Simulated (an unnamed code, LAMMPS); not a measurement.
# Glassy B2O3 (85 atoms) in motion, part 3 of 3

Wanted: a short trajectory of glassy B2O3 (85 atoms) with its pair distributions.

unnamed code; Kohn-Sham DFT, PBE, PAW (set soft_2), plane waves.

The cell: 34 B and 51 O. The quench rate of 10 K/ps is many orders above laboratory rates. The starting topology of bonds comes from the classical model. Sampling is at Γ alone, for a cell whose shortest periodic width is 10 Å.

So far, density (g/cm³): step 5 (distances and neighbours late in the run) 1.8.

### 6. Single point at the last frame

The last frame is solved once more, with the analyses that the dynamics left out.

input.yaml reads:

```yaml
crystal:
  lattice:
    - [10.2971, 0.0, 0.0]
    - [0.0, 10.2971, 0.0]
    - [0.0, 0.0, 10.2971]
  atoms:
    - { symbol: B, position: [0.75742, 0.5611, 0.89803] }
    - { symbol: B, position: [0.28773, 0.8169, 0.39674] }
    - { symbol: B, position: [0.19675, 0.94473, 0.92973] }
    - { symbol: B, position: [0.00884, 0.86031, 0.79201] }
    - { symbol: B, position: [0.86849, 0.7549, 0.60578] }
    - { symbol: B, position: [0.41746, 0.97952, 0.54757] }
    - { symbol: B, position: [0.66916, 0.30313, 0.57576] }
    - { symbol: B, position: [0.13768, 0.42011, 0.16043] }
    - { symbol: B, position: [0.76175, 0.18501, 0.94683] }
    - { symbol: B, position: [0.9615, 0.60024, 0.23785] }
    - { symbol: B, position: [0.6567, 0.16218, 0.34271] }
    - { symbol: B, position: [0.86107, 0.10382, 0.62675] }
    - { symbol: B, position: [0.50014, 0.07914, 0.15419] }
    - { symbol: B, position: [0.536, 0.58387, 0.423] }
    - { symbol: B, position: [0.57832, 0.83413, 0.19016] }
    - { symbol: B, position: [0.62269, 0.76912, 0.85895] }
    - { symbol: B, position: [0.46831, 0.69407, 0.02628] }
    - { symbol: B, position: [0.24422, 0.1499, 0.5287] }
    - { symbol: B, position: [0.28393, 0.50553, 0.96839] }
    - { symbol: B, position: [0.30326, 0.58954, 0.51126] }
    - { symbol: B, position: [0.56745, 0.22742, 0.78821] }
    - { symbol: B, position: [0.18539, 0.47851, 0.71506] }
    - { symbol: B, position: [0.69428, 0.78087, 0.41837] }
    - { symbol: B, position: [0.78411, 0.51287, 0.65296] }
    - { symbol: B, position: [0.63727, 0.96626, 0.67784] }
    - { symbol: B, position: [0.39269, 0.11653, 0.93007] }
    - { symbol: B, position: [0.72795, 0.48599, 0.27766] }
    - { symbol: B, position: [0.86971, 0.02266, 0.38233] }
    - { symbol: B, position: [0.78574, 0.38578, 0.07367] }
    - { symbol: B, position: [0.19275, 0.95292, 0.18186] }
    - { symbol: B, position: [0.04841, 0.25736, 0.6684] }
    - { symbol: B, position: [0.17297, 0.18658, 0.27789] }
    - { symbol: B, position: [0.85877, 0.94816, 0.97052] }
    - { symbol: B, position: [0.90479, 0.84634, 0.21113] }
    - { symbol: O, position: [0.13688, 0.8934, 0.8179] }
    - { symbol: O, position: [0.81935, 0.26308, 0.03935] }
    - { symbol: O, position: [0.26236, 0.68548, 0.42128] }
    - { symbol: O, position: [0.79284, 0.05793, 0.94061] }
    - { symbol: O, position: [0.44811, 0.18497, 0.82975] }
    - { symbol: O, position: [0.57122, 0.27318, 0.66743] }
    - { symbol: O, position: [0.79407, 0.49875, 0.00692] }
    - { symbol: O, position: [0.43807, 0.14249, 0.05773] }
    - { symbol: O, position: [0.96635, 0.81581, 0.67764] }
    - { symbol: O, position: [0.34175, 0.08298, 0.58847] }
    - { symbol: O, position: [0.91988, 0.87384, 0.88745] }
    - { symbol: O, position: [0.50949, 0.94314, 0.13099] }
    - { symbol: O, position: [0.67555, 0.24453, 0.86712] }
    - { symbol: O, position: [0.38337, 0.59737, 0.00313] }
    - { symbol: O, position: [0.4922, 0.76504, 0.91532] }
    - { symbol: O, position: [0.16002, 0.08437, 0.19089] }
    - { symbol: O, position: [0.7374, 0.04882, 0.67547] }
    - { symbol: O, position: [0.71416, 0.68753, 0.9053] }
    - { symbol: O, position: [0.23478, 0.19144, 0.4052] }
    - { symbol: O, position: [0.75836, 0.4894, 0.78588] }
    - { symbol: O, position: [0.96285, 0.72573, 0.20825] }
    - { symbol: O, position: [0.08939, 0.38208, 0.70499] }
    - { symbol: O, position: [0.75511, 0.40759, 0.58298] }
    - { symbol: O, position: [0.22854, 0.42884, 0.05968] }
    - { symbol: O, position: [0.76209, 0.08255, 0.31952] }
    - { symbol: O, position: [0.93985, 0.18768, 0.70485] }
    - { symbol: O, position: [0.89647, 0.07585, 0.50339] }
    - { symbol: O, position: [0.53537, 0.71443, 0.14302] }
    - { symbol: O, position: [0.1324, 0.30243, 0.22948] }
    - { symbol: O, position: [0.13956, 0.18148, 0.61256] }
    - { symbol: O, position: [0.64684, 0.25406, 0.44573] }
    - { symbol: O, position: [0.54035, 0.98967, 0.59316] }
    - { symbol: O, position: [0.25193, 0.50386, 0.83736] }
    - { symbol: O, position: [0.2774, 0.04601, 0.90531] }
    - { symbol: O, position: [0.23474, 0.8832, 0.28615] }
    - { symbol: O, position: [0.79033, 0.81452, 0.50004] }
    - { symbol: O, position: [0.73564, 0.38503, 0.19894] }
    - { symbol: O, position: [0.38501, 0.87591, 0.47404] }
    - { symbol: O, position: [0.85512, 0.54052, 0.30668] }
    - { symbol: O, position: [0.59312, 0.69976, 0.46937] }
    - { symbol: O, position: [0.60424, 0.52066, 0.32416] }
    - { symbol: O, position: [0.06464, 0.53305, 0.1818] }
    - { symbol: O, position: [0.85897, 0.62336, 0.6119] }
    - { symbol: O, position: [0.42324, 0.54231, 0.49277] }
    - { symbol: O, position: [0.84686, 0.90801, 0.10332] }
    - { symbol: O, position: [0.65344, 0.8348, 0.30199] }
    - { symbol: O, position: [0.55275, 0.1396, 0.25769] }
    - { symbol: O, position: [0.92889, 0.93136, 0.31513] }
    - { symbol: O, position: [0.18591, 0.89216, 0.05483] }
    - { symbol: O, position: [0.63922, 0.86077, 0.76462] }
    - { symbol: O, position: [0.20654, 0.55179, 0.60226] }
kpoints:
  mp_grid: { grid: [1, 1, 1] }
hamiltonian:
  xc: pbe
scf:
  occupations: { method: fixed }
output:
  forces: true
  stress: true
  populations: true
  dos:
    method: { smearing: { sigma: 0.15 } }
    de: 0.1
    projected: { site_lists: { B: [B], O: [O] } }
  eigenvalues: true
  write_density: true
  write_potential: true
  volumetric_format: npy
```

Launch:

```bash
$ dft run input.yaml --threads 4 --pin off --max-ram 8192MiB --backend cpu --events-out ev --progress --plain --runs-dir out
```

Numbers of over 12 decimals in the logs are rounded to 6 here.

Output:

```text
[...]
Crystal: 85 atoms, lattice volume = 1091.804 Å³
Basis set: ecut = 420 eV, 21367 PW (Γ), exchange–correlation on 144×144×144 points (8 copies of the dense FFT grid, shifted against one another)
Bands: 289, of which v1, the nominal top of the filled ones, is band 204 counted from 1 (203 counted from 0)
Symmetry: 1 space group operations
[...]
k-points: 1
[...]
SCF iter   1: F=—  HF=-34303.818188 eV  |F-HF|=—  |Δ(HF+E_count)|=         —  Δρ=3.83e-3  dr2=1.19e-1  ethr=1.77e-3  ⟨swp⟩=5.0  Hψ=1010  notcnv=0  defer=81
[...]
SCF iter   9: F=-34303.830942 eV  HF=-34303.830942 eV  |F-HF|=3.93e-9  |Δ(HF+E_count)|=   4.39e-9  Δρ=1.08e-6  dr2=1.35e-8  ethr=2.45e-11  ⟨swp⟩=25.0  Hψ=2697  notcnv=0
SCF 1 converged in 9 iterations: F = -34303.830942 eV  dr2 = 1.35e-8
[...]
WARN: The input density's exchange-correlation potential varies sharply where the density is thin. Do not read a vacuum level from v_tot or v_xc, or from such a field of the output density. On a cell that repeats whose density bears no net charge and no dipole along the vacuum's axis use v_es (v_loc + v_h of the components); [...]
SCF converged after 9 iterations
Free energy (F): -34303.830942 eV
[...]
Internal energy: -34303.830942 eV  (E = F + TS)
E sigma→0 (E₀):  -34303.830942 eV
Fermi energy:    0.587523 eV
[...]
--- Forces (eV/Å), atoms counted from 1 ---
  atom   1  B     -0.39993948     0.04702070    -0.93907311
  atom   2  B      0.37504513    -0.17650915    -0.70388410
  atom   3  B      0.29017881    -0.28399420     0.33520216
  atom   4  B      1.06818053     0.56044842     1.16241482
  atom   5  B     -0.25375665    -0.12821272    -1.17275779
  atom   6  B     -0.23656187     0.99924368     0.59522401
  atom   7  B     -2.09870361     0.22057493    -1.91316922
  atom   8  B      0.40400739    -0.16285645     0.08060255
  atom   9  B      0.43041945     0.53553440     0.47187910
  atom  10  B     -1.18744858    -2.58702366     0.13011184
  atom  11  B      0.00895317    -0.20990865     0.63332392
  atom  12  B     -1.00346739    -0.42597414     0.83260464
  atom  13  B      1.04466609    -1.86917187    -0.21193430
  atom  14  B      1.35799788     1.45881299     0.54518521
[...]
atom  84  O      0.44393006     0.18701876    -0.42452647
  atom  85  O      1.68681953    -0.24566650     0.05709947
  max |Σ_I F_I| component: 1.86e-5 eV/Å
--- Stress (GPa, compression-positive) ---
       -5.088022      -1.799595      -1.647175
       -1.799587      -3.235478       0.561784
       -1.647177       0.561788      -5.794957
  P = ⅓ Tr σ = -4.7062 GPa (-47.062 kbar)
--- Band table (eV) ---
[...]
--- Löwdin populations: 85 sites ---
  site symbol       q [e]
     0      B      2.3089
     1      B      2.3184
     2      B      2.3048
[...]
84      O      6.3818
  spilling = 0.009455 (of n_electrons = 408.000000)
```

The job ended after 12 s (4 threads of Arm Neoverse V2, shared host; peak memory 1.2 GiB).

The program notes that the exchange-correlation potential is rough where the density is thin.

Read from the output:

* free energy: -34303.8309 eV
* free energy per atom: -403.5745 eV/atom
* SCF cycles: 9
* pressure: -4.706 GPa
* r.m.s. force component: 1.17 eV/Å
* longest force: 4.482 eV/Å
* Fermi energy: 0.5875 eV
* gap (highest filled to lowest empty level): 4.627 eV
* spilling of the projection: 0.009455

Length of the force by element:

```
element  coordination  atoms  mean length of the force (eV/Å)  spread  least  most
      B           all     34                             1.92   0.979  0.443  4.16
      O           all     51                             1.74   0.852  0.543  4.48
```

Löwdin charges by element (they lack the spilled electrons, 0.045 e an atom on average):

```
element  coordination  atoms  mean charge (e)  spread   least    most
      B           all     34            0.682  0.0183   0.636    0.71
      O           all     51           -0.379  0.0187  -0.439  -0.335
```

States in the cell by windows of 1 eV, zero at the Fermi level; the larger projections on atomic orbitals stand beside the total:

```
from (eV)  to (eV)  total   O p  B p
      -10       -9   20.4  14.6  1.3
       -9       -8   19.5  13.7  2.7
       -8       -7   29.2  20.0  7.0
       -7       -6   29.1  19.8  8.2
       -6       -5    5.1   3.4  1.5
       -5       -4   24.1  16.8  6.3
       -4       -3   35.6  27.3  6.7
       -3       -2   46.6  40.9  3.7
       -2       -1   61.7  58.7  1.6
       -1        0   32.3  31.1  0.5
        0        1    1.0   0.9  0.0
        1        4    0.0   0.0  0.0
        4        5    3.7   0.6  2.1
```

With fixed occupations the program's Fermi level is the highest filled level; weight inside the gap is the broadening of levels at its edges.

Between -21 and -10 eV lie 103 more states.

The levels nearest the highest filled one (over half full), pooled over k-points and spins:

```
level less the highest filled one (eV)  occupation
                                -0.444           2
                                -0.403           2
                                -0.390           2
                                -0.307           2
                                -0.219           2
                                     0           2
                                  4.63           0
                                  4.94           0
                                  5.14           0
                                  5.33           0
                                  5.43           0
                                  5.47           0
```

Electrostatic potential energy in the ac plane at fractional y = 0.181, with atoms of B and O within 0.2 Å of it. With pseudopotentials it is smooth inside the atoms' cores, unlike the true potential.

Values in eV, 13 rows by 16 columns, each cell a mean:
```
  8   8   8   8   6  -2 -10   0   6   6   3 -23 -41 -10   6   7
  7   7   8   8   6   2 -16 -26  -3   1  -5 -10 -12   1   6   7
  6   6   7   8   8   7 -12 -32 -19 -25  -2   4   6   7   6   4
 -4   2   6   8   8   8   8   6  -1  -5   3   6   6   4 -23 -36
 -3 -16 -31  -4   5   7   8   8   7   5   5   5   3  -3 -12 -15
  5  -7 -25 -23 -21   1   7   8   8   7   5   4   4   1   2   5
  7   7   3 -21 -24   2   7   8   8   6   3   5   6   6   6   7
  7   6   1 -35 -29   5   8   8   7   1 -14  -3   6   7   7   7
  6   1 -17 -25  -6   7   8   8   4 -11 -40 -21   4   7   7   7
  6  -2 -34 -31   1   6   7   7 -18 -21  -5   1   6   8   8   7
  7   5   0   1   5   7   6   4   1   2   6   7   8   8   8   8
  8   8   8   7   8   7  -3 -10   4   6   7   7   7   7   8   8
  8   8   8   8   7   5 -11 -18   5   7   5  -1  -7   1   7   8
```
Columns run along a (10.3 Å; values clipped at the 3rd and 97th percentile), rows up along c (10.3 Å). Atoms in or near the plane, at fractional coordinates: B at (0.76, 0.95), B at (0.66, 0.34), B at (0.17, 0.28), O at (0.45, 0.83), O at (0.23, 0.41), O at (0.94, 0.70), O at (0.14, 0.61).

Valence density in the ac plane at fractional y = 0.181, with atoms of B and O within 0.2 Å of it. It is the smooth field of the valence electrons, not physical close to the nuclei.

Ten steps, logarithmic in the rise over the least value, from '_' (0.0 e/Å³) to '@' (6.5 e/Å³), each cell a mean:
```
________________....--======--........--======++==::..____
______________....::--==++==--::..::--++++++====--::______
______________....::--++####**==----++****++==--::..______
________________....==##@@@@%%**====++****==--::........__
....______________..--**@@@@%%**==========--......::------
==::....____________::==****++======--::::......::==**##**
**==------::..________..::::::--====--::........--**@@@@@@
**==++**##++--................--====--::......::--**%%@@%%
====**@@@@%%++--::::::::..__..::----::........::--++******
::==**@@@@%%**==------::..__....::::::........::::--------
..::==**##**++======--::..______....::::........::::::::..
__..::--====++++==--::..________..::----::......::::::::..
______..--++####**--..__________::==++++==::......::::::..
______..==##@@@@##==..________..::==****==--............__
______::==##@@@@##==..________..::==++++++--::::..________
____..::==**####++--..____..::--====++======--::..________
____::--==++++==--..______::==**##**++======--::..________
__..::========--..______..--++%%%%##++--::::::....________
__..::==++++==::..______..::==####**==::......____________
____..--====--..______..::::--====--::..__________________
____....::::....____..--====----::..________........______
________....______..--++####++--..________..::----::..____
__________________..--**%%%%**--..______..::======--..____
__________________..--++####++::..____..::==++++==--..____
```
Columns run along a (10.3 Å), rows up along c (10.3 Å). Atoms in or near the plane, at fractional coordinates: B at (0.76, 0.95), B at (0.66, 0.34), B at (0.17, 0.28), O at (0.45, 0.83), O at (0.23, 0.41), O at (0.94, 0.70), O at (0.14, 0.61).

Mean Löwdin charges: B +0.68, O -0.38 e (they miss 0.95 % of the electrons, so they add up to more than the cell's charge). The largest share in the top eV of filled states is O p (97 % of the projected weight), and in the lowest eV of empty states B p (70 % of the projected weight).

The surroundings of O51, which bears the longest force, nearest first, numbered as they follow in the input and with coordinates relative to it.

```
atom      x      y      z  distance (Å)  bonds  Löwdin charge (e)     Fx     Fy  Fz (eV/Å)
 O51   0.00   0.00   0.00          0.00      2              -0.38   4.00   1.99      -0.39
 B25  -1.03  -0.85   0.02          1.34      3               0.64  -0.27  -1.45       0.24
 B12   1.27   0.57  -0.50          1.48      3               0.65  -1.00  -0.43       0.83
 O66  -2.03  -0.61  -0.85          2.28      2              -0.36   0.57  -0.66       0.12
 O84  -1.01  -1.94   0.92          2.37      2              -0.38   0.44   0.19      -0.42
 O61   1.64   0.28  -1.77          2.43      2              -0.35   1.05  -0.56      -0.02
 O60   2.08   1.43   0.30          2.55      2              -0.39  -2.79  -0.25      -0.46
 O38   0.57   0.09   2.73          2.79      2              -0.36  -0.01  -0.22      -0.56
 B21  -1.75   1.84   1.16          2.79      3               0.67   0.42   0.44       1.62
 O40  -1.71   2.31  -0.08          2.88      2              -0.36   1.48   0.80      -2.51
 O47  -0.64   2.02   1.97          2.89      2              -0.38  -1.05  -0.63      -0.24
  B7  -0.70   2.62  -1.03          2.90      3               0.68  -2.10   0.22      -1.91
 O70   0.55  -2.41  -1.81          3.06      2              -0.38   2.21   0.35       1.66
  B9   0.25   1.40   2.79          3.14      3               0.67   0.43   0.54       0.47
```

The column of bonds counts only the pairs O-B within 1.83 Å; other neighbours, such as metal atoms beside each other in a compound, aren't counted, and periodic images can show an atom twice.

### 7. Outcome

```
mean temperature, second half                                : 572 K
temperature swing, second half                               : 36.65 K
slope of the conserved energy against time, by least squares : -0.1935 meV/atom/ps
free energy per atom                                         : -403.5745 eV/atom
pressure                                                     : -4.706 GPa
r.m.s. force component                                       : 1.17 eV/Å
gap (highest filled to lowest empty level)             : 4.627 eV
wall time of the 3 DFT runs                                  : 30 min
```

Over the second half of 488 fs the temperature averages 572 K with swings of 37 K r.m.s. The conserved energy stays within 0.29 meV/atom, peak to peak. The run spans 0.49 ps, too short for its means to be equilibrium values. With the cutoffs above, all B atoms have 3 and all O atoms have 2 bonded neighbours. 100 % of the oxygens bridge two formers (B) and 0 % are non-bridging. The highest filled and lowest empty levels differ by 4.63 eV (at Γ alone); a semilocal functional tends to put such gaps too low. In a disordered cell it changes from sample to sample, and tail or defect levels can set it.

What to keep in mind: The starting topology of bonds comes from the classical model; DFT moved the atoms only locally, and no bond changed. The pressure of -4.7 GPa is that of one thermal frame at a volume set beforehand, without the kinetic term.

Calculation beside experiment:

```
            quantity  measured  this cell  difference  method of the measurement
nearest B–O distance    1.35 Å     1.39 Å      +3.0 %  in situ X-ray diffraction
```

The cell differs from the measured distances by up to 3.0 %. Distances of this cell are positions of the first main peak of g(r), or bond means where the peak is narrow; means over all bonds within a cutoff lie farther out for broad shells. The network comes from the model that made the cell; DFT moved the atoms only locally, and no bond changed.

[Logs are printed without paths, hosts, clocks, repeated set-up lines and the standing remarks that a program may print on its own settings, such as how far it seeks lower states.]

[Hosts, paths, dates, database ids (printed as entryN), source tags and the programs' standing remarks are cut or masked in the printed files.]
